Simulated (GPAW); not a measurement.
**CaSe (honeycomb monolayer): G0W0 on several meshes in GPAW**

How does the mesh move the gap of CaSe (honeycomb monolayer)?

Calculated with GPAW 26.7.0; LDA and many-body steps on it, plane waves.

Most raw output is cut from this account.

## Step 1: Set-up

The cell holds 2 atoms: 1 Ca and 1 Se. Its edges and angles: a = 4.683 Å, b = 4.683 Å, c = 11.400 Å, α = 90.0°, β = 90.0°, γ = 120.0°. Vacuum lies along c.

As a file:

```cif
data_structure
_symmetry_space_group_name_H-M 'P 1'
_symmetry_Int_Tables_number 1
_cell_length_a 4.6831
_cell_length_b 4.6831
_cell_length_c 11.4000
_cell_angle_alpha 90.000
_cell_angle_beta 90.000
_cell_angle_gamma 120.000
_cell_volume 216.53
loop_
_atom_site_label
_atom_site_type_symbol
_atom_site_fract_x
_atom_site_fract_y
_atom_site_fract_z
_atom_site_occupancy
Ca1 Ca 0.33333 0.66667 0.49884 1
Se2 Se 0.66667 0.33333 0.50118 1
```

The structure was relaxed with LDA. The runs that relaxed it are not among those shown.

## Step 2: Empty states on the mesh, 6×6×1 mesh, 361 bands

This step: GPAW 26.7.0; DFT, LDA, plane waves, PAW.

The sums over transitions need many empty states on a uniform mesh; this step solves for them.

Contents of run.py:

```python
import json
import numpy as np
from gpaw.mpi import world
from gpaw import GPAW

calc = GPAW('gs.gpw').fixed_density(kpts={'size': (6, 6, 1), 'gamma': True},
    parallel={'domain': 1, 'band': 1},
    txt='nscf.txt')
calc.diagonalize_full_hamiltonian(nbands=361)
calc.write('full.gpw', mode='all')
res = {}
kpts = calc.get_ibz_k_points()
res['kpts'] = kpts
res['eigenvalues'] = [calc.get_eigenvalues(kpt=k) for k in range(len(kpts))]
res['n_electrons'] = calc.get_number_of_electrons()

if world.rank == 0:
    with open('result.json', 'w') as f:
        json.dump(res, f, default=lambda x: x.tolist())
```

Launch:

```console
$ mpirun -n 7 gpaw python run.py
```

The job ended after 2.2 min (7 MPI ranks of Arm Neoverse V1, shared host; peak memory 11 GiB).

This step gave:

- gap: 2.992 eV
- k of the valence top: 0.3333, 0.3333, 0
- k of the conduction bottom: 0, 0, 0
- least direct gap: 3.152 eV
- k points computed: 7
- lowest point of the top converged band, above the valence top: 80.5112 eV

On this mesh the gap is 2.992 eV.

## Step 3: 6×6×1

Now the one-shot GW correction: screening in the RPA, then the self-energy of the levels asked for.

This step: G0W0 on LDA, plane waves, PAW.

Contents of run.py:

```python
import json
import numpy as np
from gpaw.mpi import world
from gpaw.response.g0w0 import G0W0

gw = G0W0('full.gpw',
    filename='gw',
    kpts=[0, 4],
    bands=(6, 10),
    ecut=48,
    nbands=163,
    truncation='2D',
    integrate_gamma='sphere',
    q0_correction=True,
    frequencies={'type': 'nonlinear', 'domega0': 0.15, 'omega2': 15.0},
    eta=0.1,
    nblocksmax=True)
gw.calculate()
res = {mode: {k: v for k, v in r.items() if k != 'sigma_eskwn'}
       for mode, r in gw.all_results.items()}

if world.rank == 0:
    with open('result.json', 'w') as f:
        json.dump(res, f, default=lambda x: x.tolist())
```

Launch:

```console
$ mpirun -n 8 gpaw python run.py
```

It took 43 s on 8 MPI ranks; peak memory 2.9 GiB.

Numbers from this step:

| Quantity | Value |
| --- | --- |
| G0W0 gap on the points computed | 5.389 eV |
| least direct G0W0 gap on the computed points | 5.669 eV |
| Z at the valence top | 0.7834 |
| Z at the conduction bottom | 0.8420 |
| starting gap on the mesh | 2.992 eV |
| k of the valence top | 0.3333, 0.3333, 0 |
| k of the conduction bottom | 0, 0, 0 |

The gap on the mesh goes from 2.99 eV to 5.39 eV, a correction of +2.40 eV.

## Step 4: Empty states on the mesh, 3×3×1 mesh, 173 bands

This step: DFT, LDA, plane waves, PAW.

Contents of run.py:

```python
import json
import numpy as np
from gpaw.mpi import world
from gpaw import GPAW

calc = GPAW('gs.gpw').fixed_density(kpts={'size': (3, 3, 1), 'gamma': True},
    nbands=201,
    convergence={'bands': 173},
    txt='nscf.txt')
calc.write('full.gpw', mode='all')
res = {}
kpts = calc.get_ibz_k_points()
res['kpts'] = kpts
res['eigenvalues'] = [calc.get_eigenvalues(kpt=k) for k in range(len(kpts))]
res['n_electrons'] = calc.get_number_of_electrons()

if world.rank == 0:
    with open('result.json', 'w') as f:
        json.dump(res, f, default=lambda x: x.tolist())
```

Launch:

```console
$ mpirun -n 8 gpaw python run.py
```

Run time: 38 s. Hardware: 8 MPI ranks; peak memory 1.3 GiB.

Numbers from this step:

```yaml
gap: 2.992 eV
k_of_the_valence_top: 0.3333, 0.3333, 0
k_of_the_conduction_bottom: 0, 0, 0
least_direct_gap: 3.152 eV
k_points_computed: 3
lowest_point_of_the_top_converged_band_above_the_valence_top: 48.53 eV
```

On this mesh the gap is 2.992 eV.

## Step 5: 3×3×1

This step: G0W0 on LDA, plane waves, PAW.

Contents of run.py:

```python
import json
import numpy as np
from gpaw.mpi import world
from gpaw.response.g0w0 import G0W0

gw = G0W0('full.gpw',
    filename='gw',
    kpts=[0, 2],
    bands=(6, 10),
    ecut=48,
    nbands=163,
    truncation='2D',
    integrate_gamma='sphere',
    q0_correction=True,
    frequencies={'type': 'nonlinear', 'domega0': 0.15, 'omega2': 15.0},
    eta=0.1,
    nblocksmax=True)
gw.calculate()
res = {mode: {k: v for k, v in r.items() if k != 'sigma_eskwn'}
       for mode, r in gw.all_results.items()}

if world.rank == 0:
    with open('result.json', 'w') as f:
        json.dump(res, f, default=lambda x: x.tolist())
```

Launch:

```console
$ mpirun -n 8 gpaw python run.py
```

Run time: 21 s. Hardware: 8 MPI ranks; peak memory 2.5 GiB.

This step gave:

```yaml
g0w0_gap_on_the_points_computed: 5.449 eV
least_direct_g0w0_gap_on_the_computed_points: 5.745 eV
z_at_the_valence_top: 0.7879
z_at_the_conduction_bottom: 0.8523
starting_gap_on_the_mesh: 2.992 eV
k_of_the_valence_top: 0.3333, 0.3333, 0
k_of_the_conduction_bottom: 0, 0, 0
```

Against G0W0 in GPAW (6×6×1 mesh, 163 bands, screening to 48 eV, full frequency, Hilbert transform), the gap moves by +0.059 eV.

## Step 6: The runs together

Times are wall times on 8 MPI ranks of Arm Neoverse V1, shared host. The host was busy with other work, so they are no guide to cost.

| run | mesh | bands | screening cutoff (eV) | DFT gap (eV) | gap on the mesh (eV) | direct (eV) | time |
| --- | --- | --- | --- | --- | --- | --- | --- |
| 6×6×1 | 6×6×1 | 163 | 48 | 2.992 | 5.389 | 5.669 | 43 s |
| 3×3×1 | 3×3×1 | 163 | 48 | 2.992 | 5.449 | 5.745 | 21 s |

## Step 7: Results

```
6×6×1        : 5.389 eV
3×3×1        : 5.449 eV
known limits : not at the basis limit; no spin-orbit coupling
```

3×3×1: +0.059 eV against 6×6×1. Bands and cutoff are finite, so the gap is not at the basis limit. The miss can reach some tenths of an eV and take either sign; the mesh is an error of its own. These stock PAW sets were not made for GW; the filled d or f shell of Se lies in the frozen core, which bears on start and correction. In the G0W0 runs levels were corrected at 2 k points alone, so a gap called «on the mesh» is the least over those, and an edge elsewhere would be missed. The many-body steps are scalar-relativistic: spin-orbit coupling is not in them.

[Paths, hosts, dates, memory and timing lines, banners, echoed tables and standing remarks are left out of the program output.]

[Logs are printed without paths, hosts, clocks, repeated set-up lines and the standing remarks that a program may print on its own settings, such as how far it seeks lower states.]

[Runs of the session that timed out or met a known fault of the program may be left out.]

[Hosts, paths, dates, database ids (printed as entryN), source tags and the programs' standing remarks are cut or masked in the printed files.]
